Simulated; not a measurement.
Records of electronic-structure calculations.

### Is ScZnGa in the AlB2 type a stable metal?

The structure is hexagonal, space group P-6m2 (No. 187). The conventional cell has a = 4.251 Å, b = 4.251 Å, c = 3.232 Å, α = 90.00°, β = 90.00°, γ = 120.00°. Nearest to Sc lie 6 Zn at 2.94 Å and 6 Ga at 2.94 Å and 2 Sc at 3.23 Å. Ga has 3 Zn at 2.45 Å and 6 Sc at 2.94 Å nearest. Nearest to Zn lie 3 Ga at 2.45 Å and 6 Sc at 2.94 Å. Farther neighbours are not listed.

```xyz
3
Lattice="4.2509 0.0000 0.0000 -2.1254 3.6814 0.0000 0.0000 0.0000 3.2316" Properties=species:S:1:pos:R:3 pbc="T T T"
Sc    0.0000    0.0000    0.0000
Ga    0.0000    2.4542    1.6158
Zn    2.1254    1.2271    1.6158
```

```yaml
method: DFT PBEsol, scalar-relativistic, plane waves, PAW; PAW set soft_1
program: unnamed code
settings_of_one_run: cutoff 420 eV, 6×6×8 k-mesh, Methfessel-Paxton occupations, smearing width 0.2 eV, 3×3×2 q-mesh, PAW set soft 1
cost: 7 runs, 5.7 min in all on 4 threads of Arm Neoverse V1, shared host (the runs of this entry)
notes: The structure was built from a prototype and need not be the compound’s stable phase. The program’s warnings: phonon interpolation lacks quadrupole term and vibrations at or below zero. The structure is a hand-built model. The structure was built by hand as an ordered model, and its stability against other phases was not tested.
phonon_run_of_the_rows_without_a_label_of_their_own: PBEsol, q 3×3×2, k 6×6×8
softest_mode_on_the_q_mesh: -96.8 cm⁻¹ at q = (0, 0, 0.5)
highest_frequency_solved_or_plainly_interpolated: 278 cm⁻¹
```

The lattice is dynamically unstable at this level: a mode at q = (0, 0, 0.5) is imaginary, 96.8i cm⁻¹, so no harmonic coupling constant or resistivity is defined for this structure. These meshes are coarse, and single modes of a metal can move by tens of cm⁻¹ with the k mesh. The phonon runs are not spin-polarised.

[Logs are printed without paths, hosts, clocks, repeated set-up lines and the standing remarks that a program may print on its own settings, such as how far it seeks lower states.]

[Hosts, paths, dates, database ids (printed as entryN), source tags and the programs' standing remarks are cut or masked in the printed files.]
